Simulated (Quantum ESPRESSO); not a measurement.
# Dipole at the next field: 1T-NbSSe, 1 layer

How the rows were computed: Quantum ESPRESSO 7.5, LDA, GBRV ultrasoft; sawtooth field along the normal with dipole correction, ions clamped, threshold 1e-9 Ry; cell area 10.237 Å².

| field (V/Å) | dipole (e Å a cell) |
| --- | --- |
| 0 | −0.02203 |
| 0.1 | 0.00772 |
| 0.2 | 0.03752 |

One more run was made and is withheld. What is the dipole at 0.3 V/Å, and what electrostatic thickness 4πα/A follows from the rows?

**Worked estimate.** The slope is (0.03752 − (−0.02203))/0.2 = 0.2977 e Å²/V, so 4πα/A = 180.95 × 0.2977/10.237 = 5.26 Å. Linear response gives p = −0.02203 + 0.2977 × (0.3) = 0.06729 e Å; a parabola through the three rows gives 0.06737.

What the calculation gave: p = 0.06729 e Å. The line misses by 0.0 % of the induced dipole and the parabola by 0.1 %. The response is linear over this range.

**Limits.** Electrons alone respond; local and semilocal functionals tend to overscreen.

Wall times in the study that this comes from, which may hold more runs than are used here (Quantum ESPRESSO's pw.x, SCF, LDA, NbSeS, 3 atoms, k-mesh 12×12×1, cutoff 40 Ry): 4 runs, 36 to 41 s each, on 4 MPI ranks of Intel Xeon 6975P-C (Granite Rapids), shared host.
